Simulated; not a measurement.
# 1T-ZrSe2 bilayer (AB) in a perpendicular field

Wanted: the out-of-plane response of the 1T-ZrSe2 bilayer (AB). A positive field points along +c.

Main program and level: unnamed code; plane-wave DFT, PBE-D3(BJ), built-in PAW, in the first sound run; inputs show where later runs differ.

**1. The starting structure**

The cell holds 6 atoms: 4 Se and 2 Zr. Cell: a = 3.800 Å, b = 3.800 Å, c = 51.027 Å, α = 90.0°, β = 90.0°, γ = 120.0°. Regions: layer 1: 1T-ZrSe2, 3 atoms (2 Se and 1 Zr); layer 2: 1T-ZrSe2, 3 atoms (2 Se and 1 Zr). Vacuum lies along c.

**2. Relaxing the slab**

The starting cell is a guess, so the in-plane lattice and the atoms are relaxed first, with the slab cut off from its images along the normal.

The input, input.yaml:

```yaml
crystal:
  lattice:
    - [3.8, 0.0, 0.0]
    - [-1.9, 3.2908965344, 0.0]
    - [0.0, 0.0, 51.026692331]
  atoms:
    - { symbol: Se, position: [0.6666666667, 0.3333333333, 0.4017505165] }
    - { symbol: Zr, position: [0.0, 0.0, 0.4356871289] }
    - { symbol: Se, position: [0.3333333333, 0.6666666667, 0.4696237414] }
    - { symbol: Se, position: [0.0, 0.0, 0.5303762586] }
    - { symbol: Zr, position: [0.3333333333, 0.6666666667, 0.5643128711] }
    - { symbol: Se, position: [0.6666666667, 0.3333333333, 0.5982494835] }
  periodic: [true, true, false]
kpoints:
  mp_grid: { grid: [12, 12, 1] }
hamiltonian:
  xc: pbe
  dispersion: d3bj
scf:
  occupations: { method: fermi_dirac, width: 0.05 }
  convergence: { dr2_threshold: 1.0e-09 }
relax:
  f_tol: 0.004
  max_steps: 90
  cell: {}
output:
  write_potential: true
  write_density: true
  volumetric_format: npy
```

On the command line:

```console
dft run input.yaml --threads 4 --pin off --max-ram 12288MiB --backend cpu --events-out ev --progress --plain --runs-dir out
```

Numbers of over 12 decimals in the logs are rounded to 6 here.

The program printed:

```text
Warning: relax.cell: scf.convergence.dr2_threshold = 1e-9 eV is looser than the 1.4960041513e-10 eV advised for a relaxation that steers and ends on the stress (1e-10 eV for each atom of the cell: 6, times the square of relax.cell.stress_2d_tol = 0.05 N/m over 20.0 Å (the atoms' height at the walk's start and 5 Å past either face), 2.497e-2 GPa, over a crystal's default 0.05). What an SCF threshold leaves in a stress goes as its square root, and in the free energy as the threshold itself, and one threshold admits the most on a small cell: [figures from the program's tests cut] Set scf.convergence.dr2_threshold to 1.4960041513e-10 eV or tighter. [rest of the remark cut]
Engine: dft, aarch64-unknown-linux-gnu
Pseudopotentials: kind: paw
Pseudopotential: Se, paw, valence charge 16, recommended cutoff 420 eV (normal), Se.paw
Pseudopotential: Zr, paw, valence charge 12, recommended cutoff 420 eV (normal), Zr.paw
Functional definition: PBE
  parameter kappa = 0.804
  parameter beta = 0.066725
  exchange = pbe_x(kappa = kappa, mu = beta*pi^2/3)
  correlation = pbe_c(beta = beta)
Crystal: 6 atoms, lattice volume = 638.110 Å³
Basis set: ecut = 420 eV, 12483 PW (Γ), exchange–correlation on 54×54×720 points (8 copies of the dense FFT grid, shifted against one another)
Bands: 53, of which v1, the nominal top of the filled ones, is band 44 counted from 1 (43 counted from 0)
Symmetry: 12 space group operations
Space group: P-3m1 (ITA 164), of the structure as read, at distance tolerance 8.6e-5 Å
k-points: 19 of 144
Non-local potential: Se, projectors of the file, l = 0: 2, l = 1: 2, l = 2: 3, l = 3: 1
Non-local potential: Zr, projectors of the file, l = 0: 3, l = 1: 2, l = 2: 2, l = 3: 2
PAW form: soft (Blöchl's): semilocal exchange-correlation on the pseudo side does not see the compensation charge
PAW one-centre angular grid: Se, 590 points (default); XC on 64 Gauss nodes
PAW one-centre angular grid: Zr, 590 points (default); XC on 64 Gauss nodes
Initial density: superposition of atomic densities (neutral atoms: chi_scale 0, normalization atom), corrected by the library's trained network
Initial wavefunctions: pseudopotential atomic-orbital guess
Functional: x = pbe(κ = 0.804, μ = 0.219515), c = pbe(β = 0.066725)
SCF iter   1: F=—  HF=-30253.530888 eV  |F-HF|=—  |Δ(HF+E_count)|=         —  Δρ=6.26e-4  dr2=7.86e-3  ethr=1.77e-3  ⟨swp⟩=11.2  Hψ=4567  notcnv=0  defer=12
preconditioner: auto → LDOS  [metal: Δε(μ)=0.090 eV  Ē_g=7.187 eV  σ=0.050 eV  W_gap=0.39  n_scr=72 (ndim 8)  ℏωp=8.3 eV  f_vac=0.735  D(μ)=0.61/eV (n_scr^D=6)  β→1.0]
SCF iter   2: F=—  HF=-30253.535810 eV  |F-HF|=—  |Δ(HF+E_count)|=   4.92e-3  Δρ=8.58e-4  dr2=5.22e-2  ethr=8.93e-6  ⟨swp⟩=4.0  Hψ=2732  notcnv=0  defer=46
SCF iter   3: F=—  HF=-30253.530239 eV  |F-HF|=—  |Δ(HF+E_count)|=   5.57e-3  Δρ=2.45e-4  dr2=1.81e-3  ethr=8.93e-6  ⟨swp⟩=2.8  Hψ=1507  notcnv=0  defer=46
SCF iter   4: F=—  HF=-30253.530051 eV  |F-HF|=—  |Δ(HF+E_count)|=   1.88e-4  Δρ=7.69e-5  dr2=1.38e-4  ethr=2.06e-6  ⟨swp⟩=2.7  Hψ=1384  notcnv=0  defer=46
SCF iter   5: F=—  HF=-30253.530027 eV  |F-HF|=—  |Δ(HF+E_count)|=   2.42e-5  Δρ=3.74e-5  dr2=4.07e-5  ethr=1.57e-7  ⟨swp⟩=3.0  Hψ=1608  notcnv=0  defer=46
SCF iter   6: F=—  HF=-30253.530011 eV  |F-HF|=—  |Δ(HF+E_count)|=   1.67e-5  Δρ=1.11e-5  dr2=1.84e-6  ethr=4.63e-8  ⟨swp⟩=2.8  Hψ=1326  notcnv=0  defer=46
SCF iter   7: F=—  HF=-30253.530059 eV  |F-HF|=—  |Δ(HF+E_count)|=   4.82e-5  Δρ=3.57e-6  dr2=3.15e-7  ethr=2.10e-9  ⟨swp⟩=2.7  Hψ=1469  notcnv=0  defer=46
SCF iter   8: F=—  HF=-30253.530059 eV  |F-HF|=—  |Δ(HF+E_count)|=   4.13e-8  Δρ=7.15e-7  dr2=4.83e-9  ethr=3.58e-10  ⟨swp⟩=3.3  Hψ=1609  notcnv=0  defer=46
SCF iter   9: F=-30253.530059 eV  HF=-30253.530059 eV  |F-HF|=5.69e-9  |Δ(HF+E_count)|=   1.61e-8  Δρ=2.27e-7  dr2=5.04e-10  ethr=1.14e-12  ⟨swp⟩=11.4  Hψ=7163  notcnv=0
SCF 1 converged in 9 iterations: F = -30253.530059 eV  dr2 = 5.04e-10
  greatest PAW one-centre occupation: 1.000 electrons in one spin orbital (limit 2), on the Se atom at site 3 (counted from 0), in its partial waves of l = 2
relax step   1: F+E_penalty+E_count = -30253.53005881 eV  Δ(F+E_penalty+E_count) = +0.000e0 eV  max|allowed force component| = 1.418e0 eV/Å  Δτ_max = 0.0000 Å  P = -7.690 N/m  Ω = 638.110 Å³  fix = [c, alpha, beta]  reactions: c -0.000 N/m  (9 SCF iters, accepted)
Crystal: 6 atoms, lattice volume = 627.413 Å³
Basis set: ecut = 420 eV, 12303 PW (Γ), exchange–correlation on 54×54×720 points (8 copies of the dense FFT grid, shifted against one another)
Initial density: handed on by an earlier stage of this run
Initial wavefunctions: those handed on with the density
iter 1 solved again at ethr=6.46e-4 eV; its pass at ethr=3.10e-3 eV (dr2=5.68e-1 eV) is discarded
SCF iter   1: F=—  HF=-30254.057172 eV  |F-HF|=—  |Δ(HF+E_count)|=         —  Δρ=4.81e-3  dr2=5.66e-1  ethr=6.46e-4  ⟨swp⟩=2.2  Hψ=5748  notcnv=0
preconditioner: auto → LDOS  [insulator: Δε(μ)=0.321 eV  Ē_g=7.601 eV  σ=0.050 eV  W_gap=0.92  n_scr=72 (ndim 8)  ℏωp=8.4 eV  f_vac=0.743  D(μ)=0.09/eV (n_scr^D=2)  ε∞_Penn≈2.2  β→1.0]
SCF iter   2: F=—  HF=-30254.572219 eV  |F-HF|=—  |Δ(HF+E_count)|=   5.15e-1  Δρ=1.02e-2  dr2=3.19e0  ethr=6.43e-4  ⟨swp⟩=5.5  Hψ=2339  notcnv=0  defer=4  recentre
preconditioner: auto → Resta (q_TF=auto, 1.967 Å⁻¹)  ε∞=2.1  [insulator: Δε(μ)=0.837 eV  Ē_g=8.118 eV  σ=0.050 eV  W_gap=1.00  n_scr=72 (ndim 8)  ℏωp=8.4 eV  f_vac=0.743  D(μ)=0.00/eV (n_scr^D=0)  ε∞_Penn≈2.1  vacuum switching on, ρ_ref=4.8e-3 e/Å³  β→0.5]
SCF iter   3: F=—  HF=-30253.952563 eV  |F-HF|=—  |Δ(HF+E_count)|=   6.20e-1  Δρ=1.30e-3  dr2=8.41e-3  ethr=6.43e-4  ⟨swp⟩=3.8  Hψ=2046  notcnv=0  defer=52
SCF iter   4: F=—  HF=-30253.954180 eV  |F-HF|=—  |Δ(HF+E_count)|=   1.62e-3  Δρ=5.53e-4  dr2=3.98e-3  ethr=9.56e-6  ⟨swp⟩=3.2  Hψ=2185  notcnv=0  defer=55
SCF iter   5: F=—  HF=-30253.953481 eV  |F-HF|=—  |Δ(HF+E_count)|=   7.00e-4  Δρ=1.92e-4  dr2=3.05e-4  ethr=4.53e-6  ⟨swp⟩=2.6  Hψ=1299  notcnv=0  defer=55
SCF iter   6: F=—  HF=-30253.953596 eV  |F-HF|=—  |Δ(HF+E_count)|=   1.15e-4  Δρ=1.47e-4  dr2=1.46e-3  ethr=3.46e-7  ⟨swp⟩=3.2  Hψ=1661  notcnv=0  defer=55
SCF iter   7: F=—  HF=-30253.953454 eV  |F-HF|=—  |Δ(HF+E_count)|=   1.42e-4  Δρ=3.90e-5  dr2=3.78e-5  ethr=3.46e-7  ⟨swp⟩=2.7  Hψ=1376  notcnv=0  defer=55
SCF iter   8: F=—  HF=-30253.953416 eV  |F-HF|=—  |Δ(HF+E_count)|=   3.82e-5  Δρ=1.67e-5  dr2=1.73e-6  ethr=4.30e-8  ⟨swp⟩=3.0  Hψ=1618  notcnv=0  defer=55
SCF iter   9: F=—  HF=-30253.953469 eV  |F-HF|=—  |Δ(HF+E_count)|=   5.33e-5  Δρ=2.33e-6  dr2=1.12e-7  ethr=1.97e-9  ⟨swp⟩=3.3  Hψ=2059  notcnv=0  defer=55
[...]
SCF iter   4: F=—  HF=-30254.027191 eV  |F-HF|=—  |Δ(HF+E_count)|=   9.86e-3  Δρ=3.56e-4  dr2=1.93e-3  ethr=1.37e-4  ⟨swp⟩=2.9  Hψ=1518  notcnv=0  defer=47
SCF iter   5: F=—  HF=-30254.026576 eV  |F-HF|=—  |Δ(HF+E_count)|=   6.15e-4  Δρ=1.89e-4  dr2=8.30e-4  ethr=2.20e-6  ⟨swp⟩=3.7  Hψ=1819  notcnv=0  defer=47
SCF iter   6: F=—  HF=-30254.026539 eV  |F-HF|=—  |Δ(HF+E_count)|=   3.63e-5  Δρ=8.37e-5  dr2=1.15e-4  ethr=9.43e-7  ⟨swp⟩=2.5  Hψ=1285  notcnv=0  defer=47
SCF iter   7: F=—  HF=-30254.026536 eV  |F-HF|=—  |Δ(HF+E_count)|=   3.77e-6  Δρ=2.34e-5  dr2=6.80e-6  ethr=1.31e-7  ⟨swp⟩=2.5  Hψ=1286  notcnv=0  defer=47
SCF iter   8: F=—  HF=-30254.026575 eV  |F-HF|=—  |Δ(HF+E_count)|=   3.90e-5  Δρ=4.15e-6  dr2=2.27e-7  ethr=7.72e-9  ⟨swp⟩=2.9  Hψ=1632  notcnv=0  defer=47
SCF iter   9: F=—  HF=-30254.026575 eV  |F-HF|=—  |Δ(HF+E_count)|=   5.10e-8  Δρ=1.14e-6  dr2=1.49e-8  ethr=2.58e-10  ⟨swp⟩=3.1  Hψ=1906  notcnv=0  defer=47
SCF iter  10: F=—  HF=-30254.026575 eV  |F-HF|=—  |Δ(HF+E_count)|=   6.67e-9  Δρ=4.40e-7  dr2=2.09e-9  ethr=1.69e-11  ⟨swp⟩=3.3  Hψ=2158  notcnv=0  defer=47
SCF iter  11: F=-30254.026575 eV  HF=-30254.026575 eV  |F-HF|=4.04e-10  |Δ(HF+E_count)|=  9.82e-11  Δρ=1.10e-7  dr2=1.49e-10  ethr=1.14e-12  ⟨swp⟩=10.8  Hψ=6729  notcnv=0
SCF 3 converged in 11 iterations: F = -30254.026575 eV  dr2 = 1.49e-10
relax step   3: F+E_penalty+E_count = -30254.02657468 eV  Δ(F+E_penalty+E_count) = -7.311e-2 eV  max|allowed force component| = 5.117e-2 eV/Å  Δτ_max = 0.1907 Å  P = -0.521 N/m  Ω = 623.018 Å³  energy of the carried Pulay correction = +3.094e-4 eV  fix = [c, alpha, beta]  reactions: c -0.000 N/m  (11 SCF iters, accepted)
[...]
relax step   4: F+E_penalty+E_count = -30254.02656837 eV  Δ(F+E_penalty+E_count) = +6.310e-6 eV  max|allowed force component| = 2.262e-2 eV/Å  Δτ_max = 0.0595 Å  P = +0.059 N/m  Ω = 621.051 Å³  energy of the carried Pulay correction = +3.503e-4 eV  fix = [c, alpha, beta]  (9 SCF iters, rejected (line search))
[...]
relax step   5: F+E_penalty+E_count = -30254.02789928 eV  Δ(F+E_penalty+E_count) = -1.325e-3 eV  max|allowed force component| = 5.399e-3 eV/Å  Δτ_max = 0.0191 Å  P = -0.072 N/m  Ω = 621.328 Å³  energy of the carried Pulay correction = +3.445e-4 eV  fix = [c, alpha, beta]  reactions: c -0.000 N/m  (9 SCF iters, accepted)
[...]
relax step   6: F+E_penalty+E_count = -30254.02793575 eV  Δ(F+E_penalty+E_count) = -3.647e-5 eV  max|allowed force component| = 3.098e-3 eV/Å  Δτ_max = 0.0040 Å  P = -0.007 N/m  Ω = 620.954 Å³  energy of the carried Pulay correction = +3.523e-4 eV  fix = [c, alpha, beta]  reactions: c -0.000 N/m  (8 SCF iters, accepted)
Initial wavefunctions: pseudopotential atomic-orbital guess (no wavefunctions were taken with the density)
iter 1 solved again at ethr=1.23e-6 eV; its pass at ethr=3.10e-3 eV (dr2=1.08e-3 eV) is discarded
SCF iter   1: F=—  HF=-30254.027502 eV  |F-HF|=—  |Δ(HF+E_count)|=         —  Δρ=1.16e-5  dr2=1.32e-7  ethr=1.23e-6  ⟨swp⟩=5.7  Hψ=8083  notcnv=0
eigensolver tolerance schedule: the retry pair's looser diagonalisation over-reported the residual by 8185.89 of it (diagonalisation noise at an unbounded share of the residual, at the tolerance the schedule requests for it); recorded, not acted on — ethr = c·dr2/N_el stays at c = 1.0e-1
SCF iter   2: F=—  HF=-30254.027533 eV  |F-HF|=—  |Δ(HF+E_count)|=   3.17e-5  Δρ=3.67e-6  dr2=1.35e-7  ethr=1.50e-10  ⟨swp⟩=5.0  Hψ=3331  notcnv=0
SCF iter   3: F=—  HF=-30254.027533 eV  |F-HF|=—  |Δ(HF+E_count)|=   8.73e-8  Δρ=2.01e-6  dr2=7.25e-8  ethr=1.50e-10  ⟨swp⟩=2.8  Hψ=1935  notcnv=0
SCF iter   4: F=—  HF=-30254.027533 eV  |F-HF|=—  |Δ(HF+E_count)|=   8.64e-9  Δρ=9.85e-7  dr2=1.73e-8  ethr=8.23e-11  ⟨swp⟩=3.0  Hψ=1554  notcnv=0
SCF iter   5: F=—  HF=-30254.027533 eV  |F-HF|=—  |Δ(HF+E_count)|=  6.69e-10  Δρ=3.31e-7  dr2=1.35e-9  ethr=1.97e-11  ⟨swp⟩=2.5  Hψ=1444  notcnv=0
SCF iter   6: F=-30254.027533 eV  HF=-30254.027533 eV  |F-HF|=2.29e-10  |Δ(HF+E_count)|=  8.37e-11  Δρ=1.11e-7  dr2=3.09e-10  ethr=1.14e-12  ⟨swp⟩=15.1  Hψ=7157  notcnv=0
SCF 7 converged in 6 iterations: F = -30254.027533 eV  dr2 = 3.09e-10
relax step   7: F+E_penalty+E_count = -30254.02753322 eV  Δ(F+E_penalty+E_count) = +4.025e-4 eV  max|allowed force component| = 3.092e-3 eV/Å  Δτ_max = 0.0000 Å  P = -0.005 N/m  Ω = 620.954 Å³  fix = [c, alpha, beta]  reactions: c -0.000 N/m  stress off target by 4.60e-3 N/m on what of the cell is left free  SCF on the basis re-selected at this cell (its energy is not comparable with the rows above)  (6 SCF iters)
basis re-selected at this cell: Δ(F+E_penalty+E_count) = +4.025e-4 eV, ΔP = +0.002 N/m vs the last step (what re-selecting the basis moved, of the pressure what is left beyond the Pulay correction that the steps carried, after the strain that the cell walked since its last selection, with what the two solves' SCF thresholds leave and, on support functions, any second-order correction that the steps lacked; it is no m [...]
SCF converged after 6 iterations
Free energy (F): -30254.027533 eV
Harris-Foulkes:  -30254.027533 eV  (|F-HF|=2.29e-10)
Internal energy: -30254.025625 eV  (E = F + TS)
E sigma→0 (E₀):  -30254.026579 eV
Entropy (-TS):   -0.001908 eV (-0.318 meV/atom)
Fermi energy:    -5.406274 eV
--- Per-component energies (eV) ---
  E_band       = -3046.214368
  E_kinetic    = 1141.204984
  E_local      = -517934.322827  (includes V_loc(G=0)·N_el)
  E_nonlocal   = -2228.181521
  E_hartree    = 258016.608330
  E_xc         = -742.624831
  E_vxc        = -777.589548  (∫ρ·V_xc dr)
  E_paw        = -13550.493539  (= ΣΔE_a)
  E_vpaw       = 719.461813  (= ΣTr[D̂ρ^β])
  E_aug_tail   = -0.002320  (compensation charges beyond the density's cutoff)
  E_ewald      = 245045.756077
  E_disp       = -1.969978  (pairwise vdW)
  E_smearing   = -0.001908  (= −TS)
  E_closure    = -0.000000  (closes the sum)
  Σ components = -30254.027533   (vs F -30254.027533, Δ=0.00e0)
--- Forces (eV/Å), atoms counted from 1 ---
  atom   1  Se     0.00000000     0.00000000     0.00161408
  atom   2  Zr     0.00000000    -0.00000000    -0.00309239
  atom   3  Se     0.00000000    -0.00000000     0.00092213
  atom   4  Se     0.00000000     0.00000000    -0.00092213
  atom   5  Zr     0.00000000     0.00000000     0.00309239
  atom   6  Se     0.00000000    -0.00000000    -0.00161408
  max |Σ_I F_I| component: 1.08e-18 eV/Å
--- 2D stress c σ (N/m, compression-positive) ---
       -0.004604       0.000000      -0.000000
       -0.000000      -0.004604       0.000000
       -0.000000       0.000000      -0.000000
  P = ½ c Tr σ = -0.0046 N/m
--- Band table (eV; the first three rows and the last of 19) ---
  k-point 0: bands = [... 40 lower, -5.5870, -5.5870, -5.4895, -5.4895, -4.4243, -4.4243, -4.4124, -4.4124, ... 5 higher]
  k-point 1: bands = [... 40 lower, -6.0866, -6.0325, -5.8516, -5.7526, -4.3765, -4.3283, -4.1511, -4.1118, ... 5 higher]
  k-point 2: bands = [... 40 lower, -6.5308, -6.2696, -6.1648, -6.0295, -4.5450, -4.4365, -3.6906, -3.6329, ... 5 higher]
  k-point 18: bands = [... 40 lower, -7.7410, -7.7245, -7.3390, -7.3390, -3.6116, -3.6116, -3.2402, -3.1109, ... 5 higher]
  the weakly bound empty levels are not read free of the cell's end (no_gap_told)
--- Relaxed structure (6 steps of the walk, 5 accepted, 1 SCFs on fresh bases) ---
  F+E_penalty+E_count = -30254.02753322 eV   max|allowed force component| = 3.092e-3 eV/Å   (the final SCF, on the basis selected at the relaxed cell)
  cell:  # Å, volume = 620.9538 Å³
    - [3.748570, 0.0, 0]
    - [-1.874285, 3.246357, 0]
    - [0, 0, 51.026692331]
  atoms:
    - { symbol: Se, position: [0.666667, 0.333333, 0.407509] }
    - { symbol: Zr, position: [5.3612004365565136e-18, 0, 0.438801] }
    - { symbol: Se, position: [0.333333, 0.666667, 0.470016] }
    - { symbol: Se, position: [-6.757607572373702e-19, 0, 0.529984] }
    - { symbol: Zr, position: [0.333333, 0.666667, 0.561199] }
    - { symbol: Se, position: [0.666667, 0.333333, 0.592491] }
```

The job ended after 86 s (4 threads of Arm Neoverse V1, shared host; peak memory 1.5 GiB; 5.5 min of CPU time).

Step by step:

```tsv
step	energy less that of the first step (eV)	largest force component (eV/Å)	volume (Å³)
1	0.0000	1.4180	638.11
2	-0.4234	0.5632	627.41
3	-0.4965	0.0512	623.02
4	-0.4965	0.0226	621.05
5	-0.4978	0.0054	621.33
6	-0.4979	0.0031	620.95
7*	-0.4975	0.0031	620.95
```

Relaxation steps marked * repeat the geometry before them on a plane-wave basis chosen anew for their cell, so energy and pressure can jump there. Relaxation step 4 was tried and not accepted.

Forces are held to the 12 operations that the run works with; a distortion that breaks them can't arise in this run.

```tsv
cell as run	before	after	change
a (Å)	3.800	3.749	-1.4 %
b (Å)	3.800	3.749	-1.4 %
```

The atoms that moved most (Å, along periodic axes as changes of fractional coordinates times the final cell, across vacuum about the mean position):

```tsv
atom	dx	dy	dz	length
Se6	0.000	0.000	-0.294	0.294
Se1	0.000	0.000	0.294	0.294
Zr5	0.000	0.000	-0.159	0.159
Zr2	0.000	0.000	0.159	0.159
Se3	0.000	0.000	0.020	0.020
Se4	0.000	0.000	-0.020	0.020
```

The relaxed structure:

```cif
data_structure
_symmetry_space_group_name_H-M 'P 1'
_symmetry_Int_Tables_number 1
_cell_length_a 3.7486
_cell_length_b 3.7486
_cell_length_c 51.0267
_cell_angle_alpha 90.000
_cell_angle_beta 90.000
_cell_angle_gamma 120.000
_cell_volume 620.95
loop_
_atom_site_label
_atom_site_type_symbol
_atom_site_fract_x
_atom_site_fract_y
_atom_site_fract_z
_atom_site_occupancy
Se1 Se 0.66667 0.33333 0.40751 1
Zr2 Zr 0.00000 0.00000 0.43880 1
Se3 Se 0.33333 0.66667 0.47002 1
Se4 Se 0.00000 0.00000 0.52998 1
Zr5 Zr 0.33333 0.66667 0.56120 1
Se6 Se 0.66667 0.33333 0.59249 1
```

Numbers from this step:

| Property | Result |
| --- | --- |
| energy at zero smearing | -30254.0266 eV |

The lattice constant a goes from 3.800 to 3.749 Å.

[end of part 1 of 4]

[Logs are printed without paths, hosts, clocks, repeated set-up lines and the standing remarks that a program may print on its own settings, such as how far it seeks lower states.]

[Hosts, paths, dates, database ids (printed as entryN), source tags and the programs' standing remarks are cut or masked in the printed files.]

[Maps of the electrostatic potential energy from the program leave out the sawtooth potential of an applied field or a dipole correction, so their vacuum need not be flat; planar profiles and work functions include it.]
